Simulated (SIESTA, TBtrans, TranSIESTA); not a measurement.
# 11 atomic layers of InP(001), P-terminated, between Au(100) leads (relaxed at zero bias, lead layers held): electron transport, part 3 of 4

Which level of theory is enough for the transmission of 11 atomic layers of InP(001), P-terminated, between Au(100) leads (relaxed at zero bias, lead layers held)? The current runs along the third cell vector; the first and last atoms are layers of the leads.

SIESTA 5.4.2, TranSIESTA 5.4.2 and TBtrans 5.4.2; PBE, numerical atomic orbitals (DZP), PseudoDojo norm-conserving files converted to PSML; other levels are named step by step (the session's first sound run).

So far. Step 3 (Bulk run of the lead): SIESTA lists orbital radii in bohr. The longest on the lead's atoms, 6.13 bohr, is 3.24 Å, so two such orbitals overlap up to 6.49 Å; the nearest atoms of layers two apart are 10.63 Å apart. The projectors of the pseudopotentials let the Hamiltonian reach a little farther than the overlap. Step 4 (Self-consistent junction, 0 V): The open region is not held to a fixed charge; it ends 0.064 electron over neutrality, which can shift levels.

### Step 5. Transmission at zero bias

This step: PBE, numerical atomic orbitals (DZP), PseudoDojo norm-conserving files converted to PSML; open system by non-equilibrium Green functions (TBtrans 5.4.2).

With the Hamiltonian fixed, the transmission follows on an energy grid along the real axis; no further self-consistency is needed.

TBT.fdf reads:

```
TS.Voltage 0 eV
%block TBT.k
  12 0 0 0.0
  0 12 0 0.0
  0 0 1 0.0
%endblock TBT.k
%block TBT.Contour.line
  from -0.62 eV to 0.62 eV
  delta 0.04 eV
  method mid-rule
%endblock TBT.Contour.line
TBT.T.Bulk true
TBT.DOS.Gf true
TBT.T.Eig 0
TBT.Elecs.Eta 0.0001 eV
%include DEV.fdf
```

Command:

```console
$ OMP_NUM_THREADS=1 mpirun -n 4 tbtrans TBT.fdf > dzp.tbt0.out
```

Log:

```text
[set-up: chosen lines alone; mixer, timer, moment and ruler lines and repeats of a warning are left out throughout]
                           *  WELCOME TO TBtrans  *
reinit: Reading from file TBT.fdf
reinit: System Label: DEV
tbt: Number of transport k-points = 74
tbt: Electronic temperature (reference)             =  300.0000 K
tbt: No applied bias
tbt:           >> Electrodes <<
tbt: >> Left
tbt:   Chemical shift                               =    0.000000 eV
tbt:   Electronic temperature                       =  300.000000 K
tbt:   Electrode self-energy imaginary Eta          =  0.1000E-03 eV
tbt: >> Right
tbt:   Chemical shift                               =    0.000000 eV
tbt:   Electronic temperature                       =  300.000000 K
tbt:   Electrode self-energy imaginary Eta          =  0.1000E-03 eV
ts:              >> TBtrans contour <<
 Left principal cell is perfect!
 Right principal cell is perfect!
Region (21): [A]-device
  [ 9 -- 29 ]
  [ 1 -- 8 ]
  [ 9 -- 14 ]
  [ 30 -- 37 ]
  [ 23 -- 29 ]
Region (4): [TRI] device region
tbt: [memory] sum of electrode and sparse: 11.399 MB
tbt: Estimated file size of DEV.TBT.nc: 5.829 MB
[...]
Currents (ensure entire Fermi function window):
Left -> Right, V [V] / I [A]:  0.00000     V /  0.00000     A
Left -> Right, V [V] / P [W]:  0.00000     V /  0.00000     W
```

Wall time 3.9 min (4 MPI ranks of Arm Neoverse V1, shared host); peak memory 0.23 GiB.

Numbers from this step:

* transmission at the Fermi level: 0.02052
* open channels of the lead: 1.923
* conductance: 0.02039 G₀
* conductance per area: 9.08e12 S/m²

One spin. Table of transmission by energy, zero at the Fermi level:

```
energy (eV)  transmission
     -0.600        0.0300
     -0.560        0.0400
     -0.520        0.0409
     -0.480        0.0383
     -0.440        0.0531
     -0.400        0.0508
     -0.360        0.0443
     -0.320        0.0290
     -0.280        0.0220
     -0.240        0.0196
     -0.200        0.0210
     -0.160        0.0214
     -0.120        0.0197
     -0.080        0.0191
     -0.040        0.0191
      0.000        0.0205
      0.040        0.0215
      0.080        0.0212
      0.120        0.0214
      0.160        0.0228
      0.200        0.0245
      0.240        0.0255
      0.280        0.0288
      0.320        0.0313
      0.360        0.0330
      0.400        0.0357
      0.440        0.0397
      0.480        0.0450
      0.520        0.0519
      0.560        0.0600
      0.600        0.0677
```

At the mean Fermi level; k in fractions of b1, b2. Transmission by k, the first 40 of 74 rows:

```
      k1       k2    weight         t
 -0.4167        0   0.01389   0.06571
 -0.3333        0   0.01389   0.04499
   -0.25        0   0.01389   0.07265
 -0.1667        0   0.01389   0.02614
-0.08333        0   0.01389    0.1513
       0        0  0.006944     0.729
     0.5        0  0.006944   0.07203
 -0.4167  0.08333   0.01389    0.0106
 -0.3333  0.08333   0.01389  0.007489
   -0.25  0.08333   0.01389   0.02861
 -0.1667  0.08333   0.01389   0.01862
-0.08333  0.08333   0.01389  0.003297
       0  0.08333   0.01389    0.1551
 0.08333  0.08333   0.01389  0.003297
  0.1667  0.08333   0.01389   0.01862
    0.25  0.08333   0.01389   0.02861
  0.3333  0.08333   0.01389  0.007489
  0.4167  0.08333   0.01389    0.0106
     0.5  0.08333   0.01389   0.01316
 -0.4167   0.1667   0.01389   2.81e-4
 -0.3333   0.1667   0.01389   4.31e-4
   -0.25   0.1667   0.01389   6.91e-4
 -0.1667   0.1667   0.01389  0.001128
-0.08333   0.1667   0.01389   0.01901
       0   0.1667   0.01389   0.02716
 0.08333   0.1667   0.01389   0.01901
  0.1667   0.1667   0.01389  0.001128
    0.25   0.1667   0.01389   6.91e-4
  0.3333   0.1667   0.01389   4.31e-4
  0.4167   0.1667   0.01389   2.81e-4
     0.5   0.1667   0.01389   5.04e-5
 -0.4167     0.25   0.01389   1.38e-4
 -0.3333     0.25   0.01389   7.58e-5
   -0.25     0.25   0.01389   2.80e-5
 -0.1667     0.25   0.01389   6.27e-4
-0.08333     0.25   0.01389    0.0383
       0     0.25   0.01389   0.06652
 0.08333     0.25   0.01389    0.0383
  0.1667     0.25   0.01389   6.27e-4
    0.25     0.25   0.01389   2.80e-5
```

Mulliken DOS an atom, one spin over height of the atomic layer and energy from the Fermi level.

Ten even steps from '0' (0.01 states/eV) to '9' (0.61 states/eV), each cell a mean:
```
2111000000011112
2111000000011112
2111000000011112
2111000000011123
2221000000012122
2231000000013222
2231000000013222
2231000000013222
1221000000013212
2221000000012112
2221000000012222
2221000000012222
2120000000012122
2221000000229532
2231000000116322
2220000000002222
1220000000002223
2220000000013342
2230000000013342
2231000000013222
2231000000013222
2230000000013222
```
Columns: height of the atomic layer (Å) from 9.30 to 33.5 (not evenly spaced); rows upwards: energy from the Fermi level (eV) from -0.6 to 0.6.

One spin. Open channels of the lead against energy, zero at the Fermi level:

```
energy (eV)  open channels of the lead
     -0.600                       1.70
     -0.560                       1.70
     -0.520                       1.76
     -0.480                       1.76
     -0.440                       1.78
     -0.400                       1.78
     -0.360                       1.78
     -0.320                       1.76
     -0.280                       1.81
     -0.240                       1.81
     -0.200                       1.81
     -0.160                       1.81
     -0.120                       1.87
     -0.080                       1.92
     -0.040                       1.92
      0.000                       1.92
      0.040                       1.92
      0.080                       1.87
      0.120                       1.87
      0.160                       1.92
      0.200                       1.92
      0.240                       1.92
      0.280                       1.92
      0.320                       1.98
      0.360                       1.98
      0.400                       1.98
      0.440                       1.98
      0.480                       1.92
      0.520                       1.92
      0.560                       1.98
      0.600                       1.98
```

One spin; device region. Table of density of states, device by energy, zero at the Fermi level; read off at these points:

```
energy (eV)  density of states, device (states/eV)
     -0.600                                   2.25
     -0.560                                   2.40
     -0.520                                   2.36
     -0.480                                   2.36
     -0.440                                   2.28
     -0.400                                   3.43
     -0.360                                   2.35
     -0.320                                   2.27
     -0.280                                   2.01
     -0.240                                   2.06
     -0.200                                   2.39
     -0.160                                   4.64
     -0.120                                   1.94
     -0.080                                   1.95
     -0.040                                   2.05
      0.000                                   2.34
      0.040                                   2.21
      0.080                                   1.99
      0.120                                   1.94
      0.160                                   2.24
      0.200                                   2.30
      0.240                                   2.22
      0.280                                   2.41
      0.320                                   2.31
      0.360                                   2.14
      0.400                                   2.10
      0.440                                   2.14
      0.480                                   1.84
      0.520                                   1.87
      0.560                                   1.91
      0.600                                   1.94
```

The conductance is 0.0204 G0. By hand: With G0 = 2e²/h = 77.48 µS, G = 0.0204 × 77.48 µS = 1.58 µS, a resistance of 633 kΩ a cell. Per area that is a resistance of 0.110 Ω µm². The largest transmission lies at normal incidence, 0.73.

### Step 6. The junction at zero bias, case periodic cell

This step: PBE, numerical atomic orbitals (DZP), PseudoDojo norm-conserving files converted to PSML; periodic run of the junction (SIESTA 5.4.2).

Changed here: periodic cell. A periodic run needs no contour and no self-energies in its cycle; at zero bias it agrees with the open one where the leads screen well.

DEV.fdf reads:

```
SystemLabel DEV
NumberOfAtoms 37
NumberOfSpecies 3
%block ChemicalSpeciesLabel
  1 79 Au
  2 15 P
  3 49 In
%endblock ChemicalSpeciesLabel
LatticeConstant 1.0 Ang
%block LatticeVectors
  4.170000 0.000000 0.000000
  0.000000 4.170000 0.000000
  0.000000 0.000000 42.856047
%endblock LatticeVectors
AtomicCoordinatesFormat Ang
%block AtomicCoordinatesAndAtomicSpecies
  0.000000 0.000000 1.042500 1
  2.085000 2.085000 1.042500 1
  2.085000 0.000000 3.127500 1
  0.000000 2.085000 3.127500 1
  0.000000 0.000000 5.212500 1
  2.085000 2.085000 5.212500 1
  2.085000 0.000000 7.297500 1
  0.000000 2.085000 7.297500 1
  -0.000000 0.000000 9.308574 1
  2.085000 2.085000 9.300930 1
  2.085000 0.000000 11.228683 1
  -0.000000 2.085000 11.558663 1
  0.000000 0.000000 12.900259 2
  2.085000 -0.000000 14.447788 3
  2.085000 2.085000 15.923316 2
  0.000000 2.085000 17.411786 3
  -0.000000 0.000000 18.897653 2
  2.085000 -0.000000 20.385568 3
  2.085000 2.085000 21.873558 2
  0.000000 2.085000 23.359545 3
  0.000000 0.000000 24.848273 2
  2.085000 0.000000 26.325259 3
  2.085000 2.085000 27.875103 2
  2.085000 -0.000000 29.552961 1
  -0.000000 2.085000 29.217089 1
  0.000000 -0.000000 31.492523 1
  2.085000 2.085000 31.482411 1
  2.085000 0.000000 33.513190 1
  0.000000 2.085000 33.521545 1
  0.000000 0.000000 35.558547 1
  2.085000 2.085000 35.558547 1
  2.085000 0.000000 37.643547 1
  0.000000 2.085000 37.643547 1
  0.000000 0.000000 39.728547 1
  2.085000 2.085000 39.728547 1
  2.085000 0.000000 41.813547 1
  0.000000 2.085000 41.813547 1
%endblock AtomicCoordinatesAndAtomicSpecies
XC.Functional GGA
XC.Authors PBE
PAO.BasisSize DZP
PAO.EnergyShift 0.01 Ry
PAO.SplitNorm 0.15
Mesh.Cutoff 300 Ry
ElectronicTemperature 300 K
Spin non-polarized
MaxSCFIterations 200
SCF.MustConverge true
SCF.DM.Tolerance 0.0001
SCF.H.Tolerance 0.001 eV
SCF.Mixer.Method Pulay
SCF.Mixer.Weight 0.05
SCF.Mixer.History 10
WriteMullikenPop 1
%block kgrid.MonkhorstPack
  6 0 0 0.0
  0 6 0 0.0
  0 0 2 0.0
%endblock kgrid.MonkhorstPack
%block TS.Elecs
  Left
  Right
%endblock TS.Elecs
%block TS.Elec.Left
  HS ELEC.TSHS
  DM-init bulk
  chemical-potential Left
  semi-inf-direction -A3
  electrode-position 1
  bulk true
  Eta 0.0001 eV
  Out-of-core true
  tbt.Out-of-core false
%endblock TS.Elec.Left
%block TS.Elec.Right
  HS ELEC.TSHS
  DM-init bulk
  chemical-potential Right
  semi-inf-direction +A3
  electrode-position end -1
  bulk true
  Eta 0.0001 eV
  Out-of-core true
  tbt.Out-of-core false
%endblock TS.Elec.Right
%block TS.ChemPots
  Left
  Right
%endblock TS.ChemPots
%block TS.ChemPot.Left
  mu V/2
  contour.eq
    begin
      C-Left
      T-Left
    end
%endblock TS.ChemPot.Left
%block TS.Contour.C-Left
  part circle
  from -130.0 eV + V/2 to -10 kT + V/2
  points 40
  method g-legendre
%endblock TS.Contour.C-Left
%block TS.Contour.T-Left
  part tail
  from prev to inf
  points 10
  method g-fermi
%endblock TS.Contour.T-Left
%block TS.ChemPot.Right
  mu -V/2
  contour.eq
    begin
      C-Right
      T-Right
    end
%endblock TS.ChemPot.Right
%block TS.Contour.C-Right
  part circle
  from -130.0 eV - V/2 to -10 kT - V/2
  points 40
  method g-legendre
%endblock TS.Contour.C-Right
%block TS.Contour.T-Right
  part tail
  from prev to inf
  points 10
  method g-fermi
%endblock TS.Contour.T-Right
TS.Elecs.Neglect.Principal true
TS.Contours.Eq.Pole 2.5 eV
%block TS.Contours.nEq
  neq
%endblock TS.Contours.nEq
%block TS.Contour.nEq.neq
  part line
  from -|V|/2 - 5 kT to |V|/2 + 5 kT
  delta 0.02 eV
  method mid-rule
%endblock TS.Contour.nEq.neq
Diag.ParallelOverK true
SaveElectrostaticPotential true
DM.UseSaveDM true
SolutionMethod diagon
TS.HS.Save true
```

Command:

```console
$ OMP_NUM_THREADS=1 mpirun -n 4 siesta DEV.fdf > periodic.scf0.out
```

Log:

```text
[...]
initatomlists: Number of atoms, orbitals, and projectors:     37   662   848
siesta: k-grid: Number of k-points = 46
Attempting to read DM from file... Failed...
InitMesh: MESH = 48 x 48 x 450 = 1036800
[...]
iscf     Eharris(eV)        E_KS(eV)     FreeEng(eV)     dDmax    Ef(eV) dHmax(eV)
[...]
scf:   26  -114985.949800  -114985.949802  -114985.974265  0.000077 -2.304958  0.002315
   scf:   27  -114985.949801  -114985.949802  -114985.974266  0.000055 -2.305087  0.002011
   scf:   28  -114985.949802  -114985.949802  -114985.974266  0.000011 -2.305097  0.001886
   scf:   29  -114985.949804  -114985.949803  -114985.974266  0.000047 -2.305086  0.000755
[...]
SCF Convergence by DM+H criterion
max |DM_out - DM_in|         :     0.0000467638
max |H_out - H_in|      (eV) :     0.0007554384
SCF cycle converged after 29 iterations
siesta:         Total = -114985.949803
siesta:         Fermi =      -2.305086
Job completed
```

Run time: 8.5 min. Hardware: 4 MPI ranks; peak memory 1.5 GiB.

Counted from each run's Fermi level, the end layer's on-site energies lie 0.026 eV from those of the bulk electrode, a small step on average.

### Step 7. T(E) at 0 V, case periodic cell

This step: PBE, numerical atomic orbitals (DZP), PseudoDojo norm-conserving files converted to PSML; Hamiltonian of the periodic cell between leads' self-energies (TBtrans 5.4.2).

Edit TBT.fdf of step 5 so:

```diff
@@ -1,2 +1,3 @@
 TS.Voltage 0 eV
+TBT.HS DEV.TSHS
 %block TBT.k
```

Command:

```console
$ OMP_NUM_THREADS=1 mpirun -n 4 tbtrans TBT.fdf > periodic.tbt0.out
```

Log:

```text
[set-up: chosen lines alone; mixer, timer, moment and ruler lines and repeats of a warning are left out throughout]
                           *  WELCOME TO TBtrans  *
reinit: Reading from file TBT.fdf
reinit: System Label: DEV
tbt: Number of transport k-points = 74
tbt: Electronic temperature (reference)             =  300.0000 K
tbt: No applied bias
tbt:           >> Electrodes <<
tbt: >> Left
tbt:   Chemical shift                               =    0.000000 eV
tbt:   Electronic temperature                       =  300.000000 K
[...]
tbt:   Electronic temperature                       =  300.000000 K
tbt:   Electrode self-energy imaginary Eta          =  0.1000E-03 eV
ts:              >> TBtrans contour <<
 Left principal cell is perfect!
 Right principal cell is perfect!
Region (21): [A]-device
  [ 9 -- 29 ]
  [ 1 -- 8 ]
  [ 9 -- 14 ]
  [ 30 -- 37 ]
  [ 23 -- 29 ]
Region (4): [TRI] device region
tbt: [memory] sum of electrode and sparse: 11.399 MB
tbt: Estimated file size of DEV.TBT.nc: 5.829 MB
[...]
Currents (ensure entire Fermi function window):
Left -> Right, V [V] / I [A]:  0.00000     V /  0.00000     A
Left -> Right, V [V] / P [W]:  0.00000     V /  0.00000     W
```

Run time: 3.9 min. Hardware: 4 MPI ranks; peak memory 0.23 GiB.

One spin. Transmission against energy, zero at the Fermi level:

energy (eV), transmission and a bar from the least value:
```
   -0.600     0.0366 ############
   -0.560     0.0436 ##################
   -0.480     0.0444 ##################
   -0.440     0.0551 ##########################
   -0.360     0.0420 ################
   -0.320     0.0294 #######
   -0.240     0.0208 #
   -0.200     0.0223 ##
   -0.160     0.0222 ##
   -0.080     0.0195 
   -0.040     0.0192 
    0.000     0.0203 #
    0.040     0.0213 ##
    0.080     0.0207 #
    0.160     0.0215 ##
    0.200     0.0232 ###
    0.240     0.0236 ###
    0.320     0.0287 #######
    0.360     0.0301 ########
    0.440     0.0354 ############
    0.480     0.0398 ###############
    0.560     0.0532 ########################
    0.600     0.0609 ##############################
```

The conductance is 0.0203 G0, 0.53 % under that of the case PBE, DZP. Per area that is a resistance of 0.111 Ω µm².

### Step 8. The junction at zero bias, case basis SZP, periodic cell

This step: PBE, numerical atomic orbitals (SZP), PseudoDojo norm-conserving files converted to PSML; periodic run of the junction (SIESTA 5.4.2).

Changed here: basis SZP, periodic cell. A smaller basis is cheaper as a rule and a larger one more complete; the conductance shows what that is worth. The electrode was run again at this level first.

Edit DEV.fdf of step 6 so:

```diff
@@ -56,3 +56,3 @@
 XC.Authors PBE
-PAO.BasisSize DZP
+PAO.BasisSize SZP
 PAO.EnergyShift 0.01 Ry
```

Command:

```console
$ OMP_NUM_THREADS=1 mpirun -n 4 siesta DEV.fdf > szp.scf0.out
```

Log:

```text
[...]
initatomlists: Number of atoms, orbitals, and projectors:     37   462   848
siesta: k-grid: Number of k-points = 46
Attempting to read DM from file... Failed...
InitMesh: MESH = 48 x 48 x 450 = 1036800
[...]
iscf     Eharris(eV)        E_KS(eV)     FreeEng(eV)     dDmax    Ef(eV) dHmax(eV)
[...]
scf:   26  -114972.207019  -114972.207022  -114972.233267  0.000056 -2.304410  0.002127
   scf:   27  -114972.207019  -114972.207021  -114972.233268  0.000019 -2.304459  0.001656
   scf:   28  -114972.207018  -114972.207020  -114972.233269  0.000072 -2.304529  0.001534
   scf:   29  -114972.207019  -114972.207020  -114972.233269  0.000040 -2.304605  0.000930
[...]
SCF Convergence by DM+H criterion
max |DM_out - DM_in|         :     0.0000401136
max |H_out - H_in|      (eV) :     0.0009296457
SCF cycle converged after 29 iterations
siesta:         Total = -114972.207020
siesta:         Fermi =      -2.304605
Job completed
```

Run time: 3.1 min. Hardware: 4 MPI ranks; peak memory 1.3 GiB.

Counted from each run's Fermi level, the end layer's on-site energies lie 0.029 eV from those of the bulk electrode, a small step on average. The largest force on an atom between the electrode layers is 0.47 eV/Å.

### Step 9. Transmission at zero bias, case basis SZP, periodic cell

This step: PBE, numerical atomic orbitals (SZP), PseudoDojo norm-conserving files converted to PSML; Hamiltonian of the periodic cell between leads' self-energies (TBtrans 5.4.2).

TBT.fdf is that of step 7.

Command:

```console
$ OMP_NUM_THREADS=1 mpirun -n 4 tbtrans TBT.fdf > szp.tbt0.out
```

Log:

```text
[set-up: chosen lines alone; mixer, timer, moment and ruler lines and repeats of a warning are left out throughout]
                           *  WELCOME TO TBtrans  *
reinit: Reading from file TBT.fdf
reinit: System Label: DEV
tbt: Number of transport k-points = 74
tbt: Electronic temperature (reference)             =  300.0000 K
tbt: No applied bias
tbt:           >> Electrodes <<
tbt: >> Left
tbt:   Chemical shift                               =    0.000000 eV
tbt:   Electronic temperature                       =  300.000000 K
[...]
tbt:   Electronic temperature                       =  300.000000 K
tbt:   Electrode self-energy imaginary Eta          =  0.1000E-03 eV
ts:              >> TBtrans contour <<
 Left principal cell is perfect!
 Right principal cell is perfect!
Region (21): [A]-device
  [ 9 -- 29 ]
  [ 1 -- 8 ]
  [ 9 -- 14 ]
  [ 30 -- 37 ]
  [ 23 -- 29 ]
Region (4): [TRI] device region
tbt: [memory] sum of electrode and sparse: 6.813 MB
tbt: Estimated file size of DEV.TBT.nc: 4.077 MB
[...]
Currents (ensure entire Fermi function window):
Left -> Right, V [V] / I [A]:  0.00000     V /  0.00000     A
Left -> Right, V [V] / P [W]:  0.00000     V /  0.00000     W
```

Run time: 78 s. Hardware: 4 MPI ranks; peak memory 0.2 GiB.

One spin. The transmission by energy, zero at the Fermi level:

```
energy (eV)  transmission
     -0.600        0.0424
     -0.560        0.0396
     -0.480        0.0535
     -0.440        0.0501
     -0.360        0.0259
     -0.320        0.0200
     -0.240        0.0189
     -0.200        0.0190
     -0.160        0.0172
     -0.080        0.0159
     -0.040        0.0164
      0.000        0.0176
      0.040        0.0168
      0.080        0.0165
      0.160        0.0180
      0.200        0.0181
      0.240        0.0190
      0.320        0.0219
      0.360        0.0226
      0.440        0.0258
      0.480        0.0282
      0.560        0.0359
      0.600        0.0415
```

The conductance is 0.0169 G0, 17 % under that of the case PBE, DZP. Per area that is a resistance of 0.133 Ω µm².

(Continued in part 4 of 4.)

[Logs are printed without paths, hosts, clocks, repeated set-up lines and the standing remarks that a program may print on its own settings, such as how far it seeks lower states.]

[Hosts, paths, dates, database ids (printed as entryN), source tags and the programs' standing remarks are cut or masked in the printed files.]

[The hand estimate by Mott's formula is printed only where it lies within 25 % of the full integral.]
